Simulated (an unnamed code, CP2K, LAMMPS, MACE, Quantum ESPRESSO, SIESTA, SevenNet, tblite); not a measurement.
# Li+ PF6- in diethyl carbonate and 1,3-dioxolane at 300 K (100 atoms) in CP2K, part 2 of 3

Aim: run Li+ PF6- in diethyl carbonate and 1,3-dioxolane at 300 K (100 atoms) in CP2K and see how near its forces come to a plane-wave reference.

Program: CP2K 2026.2; the method stands at each step. Banners, paths, timers and routine set-up lines are dropped from the logs unmarked, and long logs keep their key lines alone; longer cuts are marked.

So far. Step 2 (PBE, DZVP-MOLOPT-SR, 800/50 Ry, OT DIIS): Forces lie 10 % from the reference's. Step 3 (PBE, DZVP-MOLOPT-SR, 560/50 Ry, OT DIIS): Against the first run (10 %), the force difference from the reference is 11 %: the grid matters here.

## Step 4: PBE, DZVP-MOLOPT-SR, 280/50 Ry, OT DIIS

Method: Kohn-Sham DFT, PBE, GTH-PBE pseudopotentials, Gaussian and plane waves, DZVP-MOLOPT-SR-GTH, orbital transformation.

File input.inp:

```
&GLOBAL
  PROJECT cell
  RUN_TYPE ENERGY_FORCE
  PRINT_LEVEL LOW
&END GLOBAL
&FORCE_EVAL
  METHOD QS
  STRESS_TENSOR ANALYTICAL
  &DFT
    BASIS_SET_FILE_NAME BASIS_MOLOPT
    POTENTIAL_FILE_NAME GTH_POTENTIALS
    &MGRID
      CUTOFF 280
      REL_CUTOFF 50
    &END MGRID
    &QS
      EPS_DEFAULT 1.0E-12
    &END QS
    &SCF
      SCF_GUESS ATOMIC
      EPS_SCF 1.0E-06
      MAX_SCF 30
      &OT
        MINIMIZER DIIS
        PRECONDITIONER FULL_ALL
        ENERGY_GAP 0.001
      &END OT
      &OUTER_SCF
        EPS_SCF 1.0E-06
        MAX_SCF 8
      &END OUTER_SCF
      &PRINT
        &RESTART OFF
        &END RESTART
      &END PRINT
    &END SCF
    &XC
      &XC_FUNCTIONAL PBE
      &END XC_FUNCTIONAL
    &END XC
    &PRINT
      &MULLIKEN ON
      &END MULLIKEN
      &HIRSHFELD ON
        SHAPE_FUNCTION DENSITY
      &END HIRSHFELD
      &MO_CUBES
        NHOMO 1
        NLUMO 4
        WRITE_CUBE F
      &END MO_CUBES
    &END PRINT
  &END DFT
  &SUBSYS
    &CELL
      A 10.57902 0.00000 0.00000
      B 0.00000 10.57902 0.00000
      C 0.00000 0.00000 10.57902
    &END CELL
    &COORD
      SCALED
[... 100 atom lines left out: the same atoms as in the first run ...]
    &END COORD
    &KIND C
      BASIS_SET DZVP-MOLOPT-SR-GTH-q4
      POTENTIAL GTH-PBE-q4
    &END KIND
    &KIND O
      BASIS_SET DZVP-MOLOPT-SR-GTH-q6
      POTENTIAL GTH-PBE-q6
    &END KIND
    &KIND H
      BASIS_SET DZVP-MOLOPT-SR-GTH-q1
      POTENTIAL GTH-PBE-q1
    &END KIND
    &KIND P
      BASIS_SET DZVP-MOLOPT-SR-GTH-q5
      POTENTIAL GTH-PBE-q5
    &END KIND
    &KIND F
      BASIS_SET DZVP-MOLOPT-SR-GTH-q7
      POTENTIAL GTH-PBE-q7
    &END KIND
    &KIND Li
      BASIS_SET DZVP-MOLOPT-SR-GTH-q3
      POTENTIAL GTH-PBE-q3
    &END KIND
  &END SUBSYS
  &PRINT
    &FORCES ON
    &END FORCES
    &STRESS_TENSOR ON
    &END STRESS_TENSOR
  &END PRINT
&END FORCE_EVAL
```

Started as:

```bash
OMP_NUM_THREADS=2 cp2k.psmp -i input.inp > output.txt
```

Numbers of over 12 decimals in the logs are rounded to 6 here.

Output:

```text
CP2K| version string:                                       CP2K version 2026.2
 CP2K| Input file name                                                 input.inp
 GLOBAL| Basis set file name                                        BASIS_MOLOPT
 GLOBAL| Potential file name                                      GTH_POTENTIALS
[... lines left out ...]
  Total energy:                                              -832.059316
[... lines left out ...]
  Step     Update method    Convergence         Total energy    Change
[... lines left out ...]
  *** SCF run converged in     5 steps ***
[... lines left out ...]
  Total energy:                                              -832.059395
[... lines left out ...]
  outer SCF loop converged in   2 iterations or   35 steps
[... lines left out ...]
 Fermi Energy [eV] :   -1.604138
[... lines left out ...]
 OT| Eigensolver reached convergence in 213 iterations
[... lines left out ...]
 ENERGY| Total FORCE_EVAL ( QS ) energy [hartree]           -832.059395
[... lines left out ...]
 FORCES|      1 -1.85106772E-03  7.99258879E-03  1.11173572E-03   8.27912336E-03
 FORCES|      2 -2.09816391E-02  1.77845684E-02  9.71556470E-03   2.91704002E-02
 FORCES|      3  2.55552882E-02 -2.15976419E-03 -3.25289012E-02   4.14230219E-02
[...]
FORCES|     99  1.26456118E-02 -3.87051059E-03  2.59843675E-03   1.34775452E-02
 FORCES|    100  1.26478650E-03  3.33924561E-03  4.00650360E-03   5.36677904E-03
 FORCES| Sum     2.70399829E-03 -1.23258471E-03 -1.04584151E-02
 FORCES| Total atomic force                                       1.08724109E-02
 STRESS| Analytical stress tensor [bar]
 STRESS|                        x                   y                   z
 STRESS|      x        3.19100305871E+04   7.95277442037E+03  -9.61441263808E+03
 STRESS|      y        7.95277442037E+03   5.88721559357E+04   1.69796401091E+03
 STRESS|      z       -9.61441263808E+03   1.69796401091E+03   2.26176168568E+04
 STRESS| 1/3 Trace                                             3.77999344598E+04
```

Numbers from this run, and their distance from the reference:

```
r.m.s. force component                           : 1.021 eV/Å
r.m.s. difference of force components            : 138.4 meV/Å
longest difference of force vectors              : 626.4 meV/Å
force difference over r.m.s. force               : 14.15 %
slope of forces against the reference's          : 1.035
correlation of force components                  : 0.9913
gap (highest filled to lowest empty level) : 4.954 eV
gap difference                                   : -0.0143 eV
pressure                                         : 3.78 GPa
pressure difference                              : 0.5827 GPa
energy less the same-level run's                 : -5.848 meV/atom
r.m.s. force difference from the same-level run  : 116.2 meV/Å
```

This is a coarse setting, run to see what it loses.

Against the first run (10 %), the force difference from the reference is 14 %: the grid matters here.

The forces add up to 0.56 eV/Å instead of zero, usually a sign of too coarse a grid.

## Step 5: PBE, DZVP-MOLOPT-SR, 800/30 Ry, OT DIIS

Method: Kohn-Sham DFT, PBE, GTH-PBE pseudopotentials, Gaussian and plane waves, DZVP-MOLOPT-SR-GTH, orbital transformation.

input.inp, as its differences from that of step 4:

```diff
@@ -12,4 +12,5 @@
     &MGRID
-      CUTOFF 280
-      REL_CUTOFF 50
+      CUTOFF 800
+      REL_CUTOFF 30
+      NGRIDS 5
     &END MGRID
@@ -60,4 +61,27 @@
     &COORD
-      SCALED
-[... 100 atom lines left out: the same atoms as in the first run ...]
+      C 1.11937 9.94089 1.22844
+      C 1.17882 0.37862 0.13457
+      O 2.07613 10.44520 9.72847
+      C 2.29797 0.78084 8.79709
+      O 1.78542 1.90063 8.71087
+      O 3.23379 0.38836 7.86000
+      C 3.37058 1.35549 6.77343
+      C 4.12476 2.59334 7.24345
+      H 0.43787 10.27646 2.02927
+      H 0.74519 9.05374 0.78877
+      H 2.12035 9.64447 1.53882
+      H 1.62071 1.34861 0.46082
+      H 0.18947 0.47986 10.17808
+      H 3.94957 0.88367 5.98624
+      H 2.38853 1.55342 6.31504
+      H 4.80520 2.41551 8.04355
+      H 3.32816 3.31716 7.49809
+      H 4.61880 3.02899 6.41618
+      C 7.49513 5.99968 9.12366
+      C 8.81275 6.61559 8.76176
+[... 76 atom lines left out ...]
+      F 0.00243 2.38832 2.48681
+      Li 4.84117 9.20808 7.89808
+      Li 7.13280 1.42076 2.63830
+      Li 0.75873 3.41311 9.14535
     &END COORD
```

Output:

```text
CP2K| version string:                                       CP2K version 2026.2
 CP2K| Input file name                                                 input.inp
 GLOBAL| Basis set file name                                        BASIS_MOLOPT
 GLOBAL| Potential file name                                      GTH_POTENTIALS
 GLOBAL| Run type                                                   ENERGY_FORCE
 GLOBAL| Total number of message passing processes                             1
 GLOBAL| Number of threads for this process                                    2
 TOTAL NUMBERS AND MAXIMUM NUMBERS
  Total number of            - Atomic kinds:                                   6
                             - Atoms:                                        100
[... lines left out ...]
 Number of electrons:                                                        354
[... lines left out ...]
  Step     Update method    Convergence         Total energy    Change
[... lines left out ...]
  Total energy:                                              -832.039853
[... lines left out ...]
  Step     Update method    Convergence         Total energy    Change
[... lines left out ...]
  *** SCF run converged in     5 steps ***
[... lines left out ...]
  Total energy:                                              -832.039932
[... lines left out ...]
  outer SCF loop converged in   2 iterations or   35 steps
[... lines left out ...]
  Total Charge                                                           -0.000
 !-----------------------------------------------------------------------------!
  Eigenvalues of the occupied subspace spin            1
      -1.70175364     -1.68771855     -1.66338283     -1.00715790
      -1.00229510     -0.99640547     -0.93875309     -0.93863868
      -0.93620315     -0.92056284     -0.91878380     -0.91831338
[...]
-0.09231891     -0.08674018     -0.08380099     -0.07869942
      -0.05871572
 Fermi Energy [eV] :   -1.597736
  Using OT eigensolver for additional unoccupied orbitals spin            1
  Lowest Eigenvalues of the unoccupied subspace spin            1
 OT| Eigensolver reached convergence in 213 iterations
       0.12319566      0.13639437      0.14071637      0.14910600
 HOMO - LUMO gap [eV] :    4.950061
 ENERGY| Total FORCE_EVAL ( QS ) energy [hartree]           -832.039932
 FORCES| Atomic forces [hartree/bohr]
 FORCES|   Atom     x               y               z               |f|
 FORCES|      1 -1.65279959E-03  7.99127224E-03  1.05169893E-03   8.22789458E-03
 FORCES|      2 -2.09377976E-02  1.73497657E-02  9.97697052E-03   2.89645591E-02
 FORCES|      3  2.61057331E-02 -3.41350127E-03 -3.11944585E-02   4.08197934E-02
[...]
FORCES|     99  1.14065194E-02 -3.73811324E-03  1.83679625E-03   1.21431460E-02
 FORCES|    100 -1.39134024E-03  1.69104126E-03  5.65148748E-03   6.06092063E-03
 FORCES| Sum     3.67669104E-03  2.52445941E-03 -8.13226165E-04
 FORCES| Total atomic force                                       4.53346326E-03
 STRESS| Analytical stress tensor [bar]
 STRESS|                        x                   y                   z
 STRESS|      x        3.07906085908E+04   8.00419654230E+03  -9.60009495620E+03
 STRESS|      y        8.00419654230E+03   5.76259904565E+04   1.63147953455E+03
 STRESS|      z       -9.60009495620E+03   1.63147953455E+03   2.17555574348E+04
 STRESS| 1/3 Trace                                             3.67240521607E+04
```

Numbers from this run, and their distance from the reference:

```yaml
r_m_s_force_component: 1.017 eV/Å
r_m_s_difference_of_force_components: 97.82 meV/Å
longest_difference_of_force_vectors: 432.6 meV/Å
force_difference_over_r_m_s_force: 9.999 %
slope_of_forces_against_the_reference_s: 1.035
correlation_of_force_components: 0.9959
spacing_of_highest_filled_and_lowest_empty_level: 4.95 eV
gap_difference: -0.018 eV
pressure: 3.672 GPa
pressure_difference: 0.4751 GPa
energy_less_the_same_level_run_s: -0.5518 meV/atom
r_m_s_force_difference_from_the_same_level_run: 5.606 meV/Å
```

This is a coarse setting, run to see what it loses.

Against the first run (10 %), the force difference from the reference is 10.0 %: the change moves forces by 5.6 meV/Å r.m.s., so most of the difference comes from elsewhere.

## Step 6: PBE+D3, DZVP-MOLOPT-SR, 800/50 Ry, OT DIIS

Method: Kohn-Sham DFT, PBE+D3, GTH-PBE pseudopotentials, Gaussian and plane waves, DZVP-MOLOPT-SR-GTH, orbital transformation.

input.inp, as its differences from that of step 5:

```diff
@@ -13,3 +13,3 @@
       CUTOFF 800
-      REL_CUTOFF 30
+      REL_CUTOFF 50
       NGRIDS 5
@@ -40,2 +40,10 @@
       &END XC_FUNCTIONAL
+      &VDW_POTENTIAL
+        POTENTIAL_TYPE PAIR_POTENTIAL
+        &PAIR_POTENTIAL
+          TYPE DFTD3
+          PARAMETER_FILE_NAME dftd3.dat
+          REFERENCE_FUNCTIONAL PBE
+        &END PAIR_POTENTIAL
+      &END VDW_POTENTIAL
     &END XC
```

Output:

```text
CP2K| version string:                                       CP2K version 2026.2
 CP2K| Input file name                                                 input.inp
 GLOBAL| Basis set file name                                        BASIS_MOLOPT
 GLOBAL| Potential file name                                      GTH_POTENTIALS
 GLOBAL| Run type                                                   ENERGY_FORCE
 GLOBAL| Total number of message passing processes                             1
 GLOBAL| Number of threads for this process                                    2
 TOTAL NUMBERS AND MAXIMUM NUMBERS
  Total number of            - Atomic kinds:                                   6
                             - Atoms:                                        100
[... lines left out ...]
 Number of electrons:                                                        354
[... lines left out ...]
  Step     Update method    Convergence         Total energy    Change
[... lines left out ...]
  Total energy:                                              -832.188558
[... lines left out ...]
  Step     Update method    Convergence         Total energy    Change
[... lines left out ...]
  *** SCF run converged in     5 steps ***
[... lines left out ...]
  Total energy:                                              -832.188637
[... lines left out ...]
  outer SCF loop converged in   2 iterations or   35 steps
[... lines left out ...]
  Total Charge                                                           -0.000
 !-----------------------------------------------------------------------------!
  Eigenvalues of the occupied subspace spin            1
      -1.70178256     -1.68773467     -1.66343645     -1.00715125
      -1.00228632     -0.99640874     -0.93876098     -0.93863078
      -0.93620078     -0.92055495     -0.91877189     -0.91831866
[...]
-0.09226191     -0.08672093     -0.08375611     -0.07867275
      -0.05868730
 Fermi Energy [eV] :   -1.596963
  Using OT eigensolver for additional unoccupied orbitals spin            1
  Lowest Eigenvalues of the unoccupied subspace spin            1
 OT| Eigensolver reached convergence in 213 iterations
       0.12328978      0.13644714      0.14075884      0.14914787
 HOMO - LUMO gap [eV] :    4.951848
 ENERGY| Total FORCE_EVAL ( QS ) energy [hartree]           -832.188637
 FORCES| Atomic forces [hartree/bohr]
 FORCES|   Atom     x               y               z               |f|
 FORCES|      1 -1.55664098E-03  8.07862714E-03  1.12054008E-03   8.30318961E-03
 FORCES|      2 -2.09365228E-02  1.72714427E-02  1.03899660E-02   2.90618670E-02
 FORCES|      3  2.68134287E-02 -3.60447287E-03 -3.14183618E-02   4.14616165E-02
[...]
FORCES|     99  1.14402274E-02 -3.47333062E-03  1.77507128E-03   1.20869230E-02
 FORCES|    100 -1.36528779E-03  1.84945929E-03  5.70824786E-03   6.15374715E-03
 FORCES| Sum     1.21229011E-03  3.05602890E-03 -1.93292102E-03
 FORCES| Total atomic force                                       3.81380960E-03
 STRESS| Analytical stress tensor [bar]
 STRESS|                        x                   y                   z
 STRESS|      x        2.46076262548E+04   8.03493022413E+03  -9.74489525188E+03
 STRESS|      y        8.03493022413E+03   5.15625885402E+04   1.49491227800E+03
 STRESS|      z       -9.74489525188E+03   1.49491227800E+03   1.55974632997E+04
 STRESS| 1/3 Trace                                             3.05892260316E+04
```

Compared with the plane-wave run:

- r.m.s. force component: 1.02 eV/Å
- r.m.s. difference of force components: 101.8 meV/Å
- longest difference of force vectors: 442.4 meV/Å
- force difference over r.m.s. force: 10.41 %
- slope of forces against the reference's: 1.039
- correlation of force components: 0.9957
- gap (highest filled to lowest empty level): 4.952 eV
- gap difference: -0.0163 eV
- pressure: 3.059 GPa
- pressure difference: -0.1384 GPa

Against the first run (10 %), the force difference from the reference is 10 %; the model has changed, so this is no error of the program alone.

(Continued in part 3 of 3.)

[Also dropped from logs without a mark: logging warnings of Python, and SIESTA's first energy breakdown and zero terms.]

[Logs are printed without paths, hosts, clocks, repeated set-up lines and the standing remarks that a program may print on its own settings, such as how far it seeks lower states.]

[Hosts, paths, dates, database ids (printed as entryN), source tags and the programs' standing remarks are cut or masked in the printed files.]

[This study's Quantum ESPRESSO runs used version 7.5.]
